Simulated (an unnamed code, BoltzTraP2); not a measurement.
# Carriers in KLuS2 (invented, CuAu-ordered zincblende type)

Aim: where do the bands of KLuS2 (invented, CuAu-ordered zincblende type) have their extrema, how heavy are electrons and holes, and what Seebeck coefficient follows?

Main program and level: unnamed code; DFT PBEsol, scalar-relativistic, plane waves, PAW.

**1. The starting structure**

The structure is tetragonal, space group P-4m2 (No. 115). Conventional cell: a = 4.817 Å, b = 4.817 Å, c = 6.813 Å, α = 90.00°, β = 90.00°, γ = 90.00°. Nearest to K lie 4 S at 2.95 Å. Nearest to Lu lie 4 S at 2.95 Å. Nearest to S lie 2 K at 2.95 Å and 2 Lu at 2.95 Å. Farther neighbours and most contacts between anions are not listed.

As a file:

```cif
data_structure
_symmetry_space_group_name_H-M 'P-4m2'
_symmetry_Int_Tables_number 115
_cell_length_a 4.8173
_cell_length_b 4.8173
_cell_length_c 6.8127
_cell_angle_alpha 90.000
_cell_angle_beta 90.000
_cell_angle_gamma 90.000
_cell_volume 158.10
loop_
_atom_site_label
_atom_site_type_symbol
_atom_site_symmetry_multiplicity
_atom_site_Wyckoff_symbol
_atom_site_fract_x
_atom_site_fract_y
_atom_site_fract_z
_atom_site_occupancy
K1 K 1 a 0.00000 0.00000 0.00000 1
Lu1 Lu 1 c 0.50000 0.50000 0.50000 1
S1 S 2 g 0.00000 0.50000 0.25000 1
```

**2. A first look on a coarse mesh**

A cheap first run: it tells metal from semiconductor and sets the mesh and the occupations of what follows.

Contents of input.yaml:

```yaml
crystal:
  lattice:
    - [4.81733, 0.0, 0.0]
    - [0.0, 4.81733, 0.0]
    - [0.0, 0.0, 6.81273]
  atoms:
    - { symbol: K, position: [0.0, 0.0, 0.0] }
    - { symbol: Lu, position: [0.5, 0.5, 0.5] }
    - { symbol: S, position: [0.0, 0.5, 0.25] }
    - { symbol: S, position: [0.5, 0.0, 0.75] }
kpoints:
  mp_grid: { grid: [4, 4, 4] }
hamiltonian:
  xc: pbesol
scf:
  occupations: { method: gaussian, width: 0.1 }
output:
  forces: true
  stress: true
  eigenvalues: true
```

Run with:

```console
$ dft run input.yaml --threads 2 --pin off --max-ram 5120MiB --backend cpu --events-out ev --progress --plain --runs-dir out
```

Numbers of over 12 decimals in the logs are rounded to 6 here.

Log:

```text
Engine: dft, x86_64-unknown-linux-gnu
Pseudopotentials: kind: paw
Pseudopotential: K, paw, valence charge 9, recommended cutoff 420 eV (normal), K.paw
Pseudopotential: Lu, paw, valence charge 25, recommended cutoff 420 eV (normal), Lu.paw
Pseudopotential: S, paw, valence charge 6, recommended cutoff 420 eV (normal), S.paw
Functional definition: PBEsol
  exchange = pbesol_x
  correlation = pbesol_c
Crystal: 4 atoms, lattice volume = 158.101 Å³
Basis set: ecut = 420 eV, 3043 PW (Γ), exchange–correlation on 72×72×96 points (8 copies of the dense FFT grid, shifted against one another)
Bands: 28, of which v1, the nominal top of the filled ones, is band 23 counted from 1 (22 counted from 0)
Symmetry: 8 space group operations
Space group: P-4m2 (ITA 115), of the structure as read, at distance tolerance 5.4e-5 Å
k-points: 18 of 64 (time reversal used)
Non-local potential: K, projectors of the file, l = 0: 3, l = 1: 2, l = 2: 2
Non-local potential: Lu, projectors of the file, l = 0: 3, l = 1: 2, l = 2: 2, l = 3: 3
Non-local potential: S, projectors of the file, l = 0: 2, l = 1: 2, l = 2: 2
PAW form: soft (Blöchl's): semilocal exchange-correlation on the pseudo side does not see the compensation charge
PAW frozen core: K, regenerated for the run's functional, and the local potential with it (the file was generated under x = pbe(κ = 0.804, μ = 0.219515), c = pbe(β = 0.066725))
PAW frozen core: Lu, regenerated for the run's functional, and the local potential with it (the file was generated under x = pbe(κ = 0.804, μ = 0.219515), c = pbe(β = 0.066725))
PAW frozen core: S, regenerated for the run's functional, and the local potential with it (the file was generated under x = pbe(κ = 0.804, μ = 0.219515), c = pbe(β = 0.066725))
PAW one-centre angular grid: K, 110 points (default); XC on 64 Gauss nodes
PAW one-centre angular grid: Lu, 590 points (default); XC on 64 Gauss nodes
PAW one-centre angular grid: S, 110 points (default); XC on 64 Gauss nodes
Initial density: superposition of atomic densities (neutral atoms: chi_scale 0, normalization atom), corrected by the library's trained network
Initial wavefunctions: pseudopotential atomic-orbital guess
Functional: x = pbesol(κ = 0.804, μ = 0.123457), c = pbesol(β = 0.046)
SCF iter   1: F=—  HF=-17901.496704 eV  |F-HF|=—  |Δ(HF+E_count)|=         —  Δρ=2.81e-3  dr2=3.01e-2  ethr=1.77e-3  ⟨swp⟩=7.1  Hψ=2331  notcnv=0
preconditioner: auto → Resta (q_TF=auto, 2.221 Å⁻¹)  ε∞=5.0  [insulator: Δε(μ)=1.835 eV  Ē_g=8.888 eV  σ=0.100 eV  W_gap=1.00  n_scr=28 (ndim 8)  ℏωp=17.7 eV  f_vac=0.227  D(μ)=0.00/eV (n_scr^D=0)  ε∞_Penn≈5.0]
SCF iter   2: F=—  HF=-17901.491622 eV  |F-HF|=—  |Δ(HF+E_count)|=   5.08e-3  Δρ=1.09e-3  dr2=3.06e-3  ethr=6.54e-5  ⟨swp⟩=2.4  Hψ=972  notcnv=0  defer=3
SCF iter   3: F=—  HF=-17901.492209 eV  |F-HF|=—  |Δ(HF+E_count)|=   5.87e-4  Δρ=7.45e-4  dr2=1.08e-3  ethr=6.65e-6  ⟨swp⟩=2.5  Hψ=983  notcnv=0
automatic band count: iteration 3 solves 27 bands in place of 28: the levels show a gap, and the empty bands left out lie too high to hold charge; the band table lists the bands solved (type scf.n_extra_bands for more)
SCF iter   4: F=—  HF=-17901.491778 eV  |F-HF|=—  |Δ(HF+E_count)|=   4.31e-4  Δρ=3.66e-4  dr2=4.34e-4  ethr=2.35e-6  ⟨swp⟩=2.5  Hψ=937  notcnv=0
SCF iter   5: F=—  HF=-17901.492127 eV  |F-HF|=—  |Δ(HF+E_count)|=   3.50e-4  Δρ=1.10e-4  dr2=4.05e-5  ethr=9.43e-7  ⟨swp⟩=2.0  Hψ=608  notcnv=0
SCF iter   6: F=—  HF=-17901.492243 eV  |F-HF|=—  |Δ(HF+E_count)|=   1.16e-4  Δρ=4.99e-5  dr2=5.89e-6  ethr=8.81e-8  ⟨swp⟩=2.0  Hψ=852  notcnv=0
SCF iter   7: F=—  HF=-17901.492253 eV  |F-HF|=—  |Δ(HF+E_count)|=   9.33e-6  Δρ=1.09e-5  dr2=4.21e-7  ethr=1.28e-8  ⟨swp⟩=2.0  Hψ=649  notcnv=0
SCF iter   8: F=-17901.492253 eV  HF=-17901.492253 eV  |F-HF|=4.45e-8  |Δ(HF+E_count)|=   7.65e-7  Δρ=4.01e-6  dr2=3.60e-8  ethr=2.17e-10  ⟨swp⟩=8.9  Hψ=2951  notcnv=0
SCF 1 converged in 8 iterations: F = -17901.492253 eV  dr2 = 3.60e-8
  greatest PAW one-centre occupation: 0.998 electrons in one spin orbital (limit 2), on the Lu atom at site 1 (counted from 0), in its partial waves of l = 0
SCF converged after 8 iterations
Free energy (F): -17901.492253 eV
Harris-Foulkes:  -17901.492253 eV  (|F-HF|=4.45e-8)
Internal energy: -17901.492253 eV  (E = F + TS)
E sigma→0 (E₀):  -17901.492253 eV
Fermi energy:    3.201009 eV
--- Per-component energies (eV) ---
  E_band       = -422.081707
  E_kinetic    = 871.816795
  E_local      = -10141.404926  (includes V_loc(G=0)·N_el)
  E_nonlocal   = 653.086616
  E_hartree    = 4234.594587
  E_xc         = -536.637987
  E_vxc        = -588.452947  (∫ρ·V_xc dr)
  E_paw        = -9184.091856  (= ΣΔE_a)
  E_vpaw       = 313.687440  (= ΣTr[D̂ρ^β])
  E_aug_tail   = 0.000030  (compensation charges beyond the density's cutoff)
  E_ewald      = -3800.279463
  E_core_change = 1.423951  (= ΣΔE_core)
  E_smearing   = -0.000000  (= −TS)
  E_closure    = 0.000000  (closes the sum)
  Σ components = -17901.492253   (vs F -17901.492253, Δ=0.00e0)
--- Forces (eV/Å), atoms counted from 1 ---
  atom   1  K     -0.00000000     0.00000000     0.00000000
  atom   2  Lu    -0.00000000     0.00000000     0.00000000
  atom   3  S     -0.00000000     0.00000000     2.40847614
  atom   4  S      0.00000000     0.00000000    -2.40847614
  max |Σ_I F_I| component: 4.44e-16 eV/Å
--- Stress (GPa, compression-positive) ---
       -6.860623       0.000000       0.000000
        0.000000      -6.860623       0.000000
       -0.000000       0.000000      -5.958751
  P = ⅓ Tr σ = -6.5600 GPa (-65.600 kbar)
--- Band table (eV; the first three rows and the last of 18) ---
  k-point 0: bands = [... 19 lower, 1.2393, 1.5697, 2.1024, 2.1024, 4.1476, 5.3276, 5.6296, 5.8677]
  k-point 1: bands = [... 19 lower, 1.2387, 1.3719, 2.0963, 2.0963, 4.4928, 5.4491, 5.7973, 5.8746]
  k-point 2: bands = [... 19 lower, 1.2380, 1.2380, 2.0902, 2.0902, 4.8032, 5.8083, 5.8815, 5.9953]
  k-point 17: bands = [... 19 lower, 1.5209, 1.7485, 1.7485, 1.8359, 5.0264, 5.0264, 5.8686, 6.0214]
```

The job ended after 3.3 s (2 threads of Intel Xeon Platinum 8488C (Sapphire Rapids), shared host; peak memory 0.45 GiB; 6.3 s of CPU time).

A gap read on the k-mesh alone can miss the band edges.

This step gave:

```
free energy                         : -17901.4923 eV
pressure                            : -6.560 GPa
energy per atom                     : -4475.3731 eV
volume per atom                     : 39.53 Å³
VBM k                               : -0.5, -0.5, 0
CBM k                               : 0, 0, 0
gap on the ground-state mesh        : 1.893 eV
direct gap on the ground-state mesh : 2.045 eV
```

Force by atom:

```tsv
atom	x (eV/Å)	y (eV/Å)	z (eV/Å)	size
K1	0.00	0.00	0.00	0.00
Lu2	0.00	0.00	0.00	0.00
S3	0.00	0.00	2.41	2.41
S4	0.00	0.00	-2.41	2.41
```

The cell starts stretched (-6.6 GPa), and the mesh shows a gap of 1.89 eV.

**3. Rough relaxation**

The start is far from rest, so a rough relaxation on the coarse mesh comes first.

input.yaml: that of step 2 with these lines changed.

```diff
@@ -20 +20,6 @@
   eigenvalues: true
+relax:
+  adjacent_minimum: "off"
+  f_tol: 0.05
+  max_steps: 80
+  cell: { stress_tol: 0.5 }
```

Log:

```text
[...]
Crystal: 4 atoms, lattice volume = 158.101 Å³
Basis set: ecut = 420 eV, 3043 PW (Γ), exchange–correlation on 72×72×96 points (8 copies of the dense FFT grid, shifted against one another)
Bands: 28, of which v1, the nominal top of the filled ones, is band 23 counted from 1 (22 counted from 0)
Symmetry: 8 space group operations
[...]
k-points: 18 of 64 (time reversal used)
[...]
SCF iter   1: F=—  HF=-17901.496704 eV  |F-HF|=—  |Δ(HF+E_count)|=         —  Δρ=2.81e-3  dr2=3.01e-2  ethr=1.77e-3  ⟨swp⟩=7.1  Hψ=2331  notcnv=0
[...]
SCF iter   8: F=-17901.492253 eV  HF=-17901.492253 eV  |F-HF|=4.44e-8  |Δ(HF+E_count)|=   7.67e-7  Δρ=4.01e-6  dr2=3.59e-8  ethr=2.17e-10  ⟨swp⟩=11.7  Hψ=3344  notcnv=0
SCF 1 converged in 8 iterations: F = -17901.492253 eV  dr2 = 3.59e-8
[...]
relax step   1: F+E_penalty+E_count = -17901.49225336 eV  Δ(F+E_penalty+E_count) = +0.000e0 eV  max|allowed force component| = 2.408e0 eV/Å  Δτ_max = 0.0000 Å  P = -6.560 GPa  Ω = 158.101 Å³  (8 SCF iters, dr2 threshold 1.00e-7 eV, accepted)
Crystal: 4 atoms, lattice volume = 149.354 Å³
Basis set: ecut = 420 eV, 2895 PW (Γ), exchange–correlation on 72×72×96 points (8 copies of the dense FFT grid, shifted against one another)
[...]
iter 1 solved again at ethr=2.34e-4 eV; its pass at ethr=3.10e-3 eV (dr2=1.08e-1 eV) is discarded
[...]
SCF iter   8: F=-17902.609990 eV  HF=-17902.609989 eV  |F-HF|=3.07e-7  |Δ(HF+E_count)|=   4.69e-6  Δρ=6.84e-6  dr2=1.41e-7  ethr=8.70e-10  ⟨swp⟩=12.4  Hψ=3389  notcnv=0
SCF 2 converged in 8 iterations: F = -17902.609990 eV  dr2 = 1.41e-7
relax step   2: F+E_penalty+E_count = -17902.60998955 eV  Δ(F+E_penalty+E_count) = -1.118e0 eV  max|allowed force component| = 1.568e0 eV/Å  Δτ_max = 0.1950 Å  P = -5.568 GPa  Ω = 149.354 Å³  energy of the carried Pulay correction = +5.416e-4 eV  (8 SCF iters, dr2 threshold 4.00e-7 eV, accepted)
Crystal: 4 atoms, lattice volume = 137.233 Å³
Basis set: ecut = 420 eV, 2711 PW (Γ), exchange–correlation on 72×72×96 points (8 copies of the dense FFT grid, shifted against one another)
[...]
SCF iter   9: F=-17903.369941 eV  HF=-17903.369941 eV  |F-HF|=4.17e-8  |Δ(HF+E_count)|=   2.59e-7  Δρ=3.15e-6  dr2=3.50e-8  ethr=3.64e-10  ⟨swp⟩=6.1  Hψ=2401  notcnv=0
SCF 3 converged in 9 iterations: F = -17903.369941 eV  dr2 = 3.50e-8
relax step   3: F+E_penalty+E_count = -17903.36994116 eV  Δ(F+E_penalty+E_count) = -7.600e-1 eV  max|allowed force component| = 3.864e-1 eV/Å  Δτ_max = 0.1907 Å  P = -2.483 GPa  Ω = 137.233 Å³  energy of the carried Pulay correction = +1.345e-3 eV  (9 SCF iters, dr2 threshold 4.00e-7 eV, accepted)
[...]
relax step   4: F+E_penalty+E_count = -17903.48409707 eV  Δ(F+E_penalty+E_count) = -1.142e-1 eV  max|allowed force component| = 6.029e-1 eV/Å  Δτ_max = 0.0779 Å  P = +1.361 GPa  Ω = 127.851 Å³  energy of the carried Pulay correction = +2.015e-3 eV  (8 SCF iters, dr2 threshold 4.00e-7 eV, accepted)
[...]
relax step   5: F+E_penalty+E_count = -17903.54316059 eV  Δ(F+E_penalty+E_count) = -5.906e-2 eV  max|allowed force component| = 1.625e-1 eV/Å  Δτ_max = 0.0560 Å  P = +0.214 GPa  Ω = 129.104 Å³  energy of the carried Pulay correction = +1.923e-3 eV  (7 SCF iters, dr2 threshold 4.00e-7 eV, accepted)
[...]
relax step   6: F+E_penalty+E_count = -17903.58731725 eV  Δ(F+E_penalty+E_count) = -4.416e-2 eV  max|allowed force component| = 1.827e-1 eV/Å  Δτ_max = 0.0580 Å  P = -0.271 GPa  Ω = 128.213 Å³  energy of the carried Pulay correction = +1.988e-3 eV  (8 SCF iters, dr2 threshold 4.00e-7 eV, accepted)
[...]
relax step   7: F+E_penalty+E_count = -17903.59940413 eV  Δ(F+E_penalty+E_count) = -1.209e-2 eV  max|allowed force component| = 1.129e-1 eV/Å  Δτ_max = 0.0023 Å  P = -0.118 GPa  Ω = 127.560 Å³  energy of the carried Pulay correction = +2.036e-3 eV  (6 SCF iters, dr2 threshold 4.00e-7 eV, accepted)
[...]
relax step   8: F+E_penalty+E_count = -17903.60136557 eV  Δ(F+E_penalty+E_count) = -1.961e-3 eV  max|allowed force component| = 3.526e-3 eV/Å  Δτ_max = 0.0119 Å  P = +0.013 GPa  Ω = 127.645 Å³  energy of the carried Pulay correction = +2.030e-3 eV  (6 SCF iters, dr2 threshold 4.00e-7 eV, accepted)
Basis set: ecut = 420 eV, 2465 PW (Γ), exchange–correlation on 60×60×100 points (8 copies of the dense FFT grid, shifted against one another)
[...]
SCF iter   5: F=-17903.600321 eV  HF=-17903.600321 eV  |F-HF|=3.06e-9  |Δ(HF+E_count)|=   1.59e-8  Δρ=1.04e-6  dr2=2.16e-9  ethr=8.70e-12  ⟨swp⟩=8.6  Hψ=3185  notcnv=0
SCF 9 converged in 5 iterations: F = -17903.600321 eV  dr2 = 2.16e-9
relax step   9: F+E_penalty+E_count = -17903.60032057 eV  Δ(F+E_penalty+E_count) = +1.045e-3 eV  max|allowed force component| = 2.973e-3 eV/Å  Δτ_max = 0.0000 Å  P = +0.013 GPa  Ω = 127.645 Å³  stress off target by 3.65e-2 GPa  SCF on the basis re-selected at this cell (its energy is not comparable with the rows above)  (5 SCF iters)
basis re-selected at this cell: Δ(F+E_penalty+E_count) = +1.045e-3 eV, ΔP = -0.000 GPa vs the last step (what re-selecting the basis moved, of the pressure what is left beyond the Pulay correction that the steps carried, after the strain that the cell walked since its last selection, with what the two solves' SCF thresholds leave and, on support functions, any second-order correction that the steps lacked; it is no measure of the basis error at this ecutwfc). The dense FFT grid was sized anew with the basis: this SCF ran on 30×30×50 points, the steps before it on 36×36×48, so part of this shift can come from that change (see relax.cell in the input reference). [rest of the remark cut]
SCF converged after 5 iterations
Free energy (F): -17903.600321 eV
[...]
Internal energy: -17903.600321 eV  (E = F + TS)
E sigma→0 (E₀):  -17903.600321 eV
Fermi energy:    5.368125 eV
[...]
--- Forces (eV/Å), atoms counted from 1 ---
  atom   1  K      0.00000000    -0.00000000    -0.00000000
  atom   2  Lu     0.00000000    -0.00000000    -0.00000000
  atom   3  S     -0.00000000     0.00000000     0.00297293
  atom   4  S     -0.00000000     0.00000000    -0.00297293
  max |Σ_I F_I| component: 1.05e-16 eV/Å
--- Stress (GPa, compression-positive) ---
        0.001731      -0.000000      -0.000000
       -0.000000       0.001731      -0.000000
       -0.000000      -0.000000       0.036453
  P = ⅓ Tr σ = 0.0133 GPa (0.133 kbar)
--- Band table (eV; the first three rows and the last of 18) ---
  k-point 0: bands = [... 19 lower, 2.6741, 2.6741, 3.9079, 3.9079, 6.8259, 7.7681, 8.0074, 8.8941, ... 1 higher]
  k-point 1: bands = [... 19 lower, 2.6825, 2.6825, 3.8925, 3.8925, 7.0512, 7.9081, 8.0824, 8.8978, ... 1 higher]
  k-point 2: bands = [... 19 lower, 2.6910, 2.6910, 3.8769, 3.8769, 7.3207, 7.8738, 8.4775, 8.9016, ... 1 higher]
  k-point 17: bands = [... 19 lower, 2.6452, 3.3109, 3.3109, 3.3348, 6.9977, 6.9977, 8.3876, 8.9024, ... 1 higher]
--- Relaxed structure (8 steps of the walk, 8 accepted, 1 SCFs on fresh bases) ---
  F+E_penalty+E_count = -17903.60032057 eV   max|allowed force component| = 2.973e-3 eV/Å   (the final SCF, on the basis selected at the relaxed cell)
  cell:  # Å, volume = 127.6447 Å³
    - [4.171143, 0, 0]
    - [0, 4.171143, 0.0]
    - [0, 0.0, 7.336562]
  atoms:
    - { symbol: K, position: [0, 0, -2.037037693819432e-18] }
    - { symbol: Lu, position: [0.5, 0.5, 0.5] }
    - { symbol: S, position: [0, 0.5, 0.303417] }
    - { symbol: S, position: [0.5, 0, 0.696583] }
```

It took 39 s on 2 threads; peak memory 0.48 GiB.

The steps of the relaxation:

```tsv
step	energy less that of the first step (eV)	largest force component (eV/Å)	pressure (GPa)	volume (Å³)
1	0.0000	2.4085	-6.56	158.10
2	-1.1177	1.5677	-5.57	149.35
3	-1.8777	0.3864	-2.48	137.23
4	-1.9918	0.6029	1.36	127.85
5	-2.0509	0.1625	0.21	129.10
6	-2.0951	0.1827	-0.27	128.21
7	-2.1072	0.1129	-0.12	127.56
8	-2.1091	0.0035	0.01	127.64
9*	-2.1081	0.0030	0.01	127.64
```

Relaxation steps marked * repeat the geometry before them on a plane-wave basis chosen anew for their cell, so energy and pressure can jump there.

The run keeps the 8 symmetry operations that it works with, so distortions that break them were not tested.

```tsv
cell as run	before	after	change
a (Å)	4.817	4.171	-13.4 %
b (Å)	4.817	4.171	-13.4 %
c (Å)	6.813	7.337	+7.7 %
volume (Å³/atom)	39.53	31.91	-19.3 %
```

The atoms that moved most (Å, as changes of fractional coordinates times the final cell):

```tsv
atom	dx	dy	dz	length
S4	0.000	0.000	-0.392	0.392
S3	0.000	0.000	0.392	0.392
```

The relaxed structure:

```xyz
4
Lattice="4.1711 0.0000 0.0000 0.0000 4.1711 0.0000 0.0000 0.0000 7.3366" Properties=species:S:1:pos:R:3 pbc="T T T"
K     0.0000    0.0000    0.0000
Lu    2.0856    2.0856    3.6683
S     0.0000    2.0856    2.2260
S     2.0856    0.0000    5.1105
```

Numbers from this step:

```
free energy                         : -17903.6003 eV
pressure                            : 0.01330 GPa
energy per atom                     : -4475.9001 eV
volume per atom                     : 31.91 Å³
VBM k                               : 0, 0, 0
gap on the ground-state mesh        : 2.918 eV
direct gap on the ground-state mesh : 2.918 eV
```

The relaxation ends with a largest force component of 0.0030 eV/Å and a pressure of 0.01 GPa.

**4. Relaxing the structure**

Gaps and masses hang on the geometry, which is therefore relaxed at this level first.

Contents of input.yaml:

```yaml
crystal:
  lattice:
    - [4.1711429891, 0.0, 0.0]
    - [0.0, 4.1711429891, 0.0]
    - [0.0, 0.0, 7.3365618203]
  atoms:
    - { symbol: K, position: [0.0, 0.0, 0.0] }
    - { symbol: Lu, position: [0.5, 0.5, 0.5] }
    - { symbol: S, position: [0.0, 0.5, 0.3034168578] }
    - { symbol: S, position: [0.5, 0.0, 0.6965831422] }
kpoints:
  mp_grid: { grid: [6, 6, 4] }
hamiltonian:
  xc: pbesol
scf:
  occupations: { method: gaussian, width: 0.02 }
output:
  forces: true
  stress: true
  eigenvalues: true
relax:
  adjacent_minimum: "off"
  f_tol: 0.005
  max_steps: 80
  cell: { stress_tol: 0.05 }
```

Log:

```text
[...]
Crystal: 4 atoms, lattice volume = 127.645 Å³
Basis set: ecut = 420 eV, 2465 PW (Γ), exchange–correlation on 60×60×100 points (8 copies of the dense FFT grid, shifted against one another)
Bands: 28, of which v1, the nominal top of the filled ones, is band 23 counted from 1 (22 counted from 0)
Symmetry: 8 space group operations
[...]
k-points: 30 of 144 (time reversal used)
[...]
--- Relaxed structure (1 steps of the walk, 1 accepted, 1 SCFs on fresh bases) ---
[...]
cell:  # Å, volume = 127.6447 Å³
    - [4.1711429891, 0.0, 0.0]
    - [0.0, 4.1711429891, 0.0]
    - [0.0, 0.0, 7.3365618203]
  atoms:
    - { symbol: K, position: [0.0, 0.0, 0.0] }
    - { symbol: Lu, position: [0.5, 0.5, 0.500000] }
    - { symbol: S, position: [0.0, 0.5, 0.3034168578] }
    - { symbol: S, position: [0.5, 0.0, 0.6965831422] }
[key lines of the parts left out:]
SCF converged after 6 iterations
Free energy (F): -17903.602435 eV
Fermi energy:    5.365850 eV
P = ⅓ Tr σ = 0.0082 GPa (0.082 kbar)
```

The job ended after 11 s (2 threads; peak memory 0.46 GiB).

Little changed from the start: no atom moved by 0.005 Å and no cell edge by 0.1 %.

This step gave:

| Item | Value |
| --- | --- |
| free energy | -17903.6024 eV |
| pressure | 0.008183 GPa |
| energy per atom | -4475.9006 eV |

[end of part 1 of 3]

[Launcher and loader lines and one remark on files are left out of these logs.]

[Logs are printed without paths, hosts, clocks, repeated set-up lines and the standing remarks that a program may print on its own settings, such as how far it seeks lower states.]

[Hosts, paths, dates, database ids (printed as entryN), source tags and the programs' standing remarks are cut or masked in the printed files.]
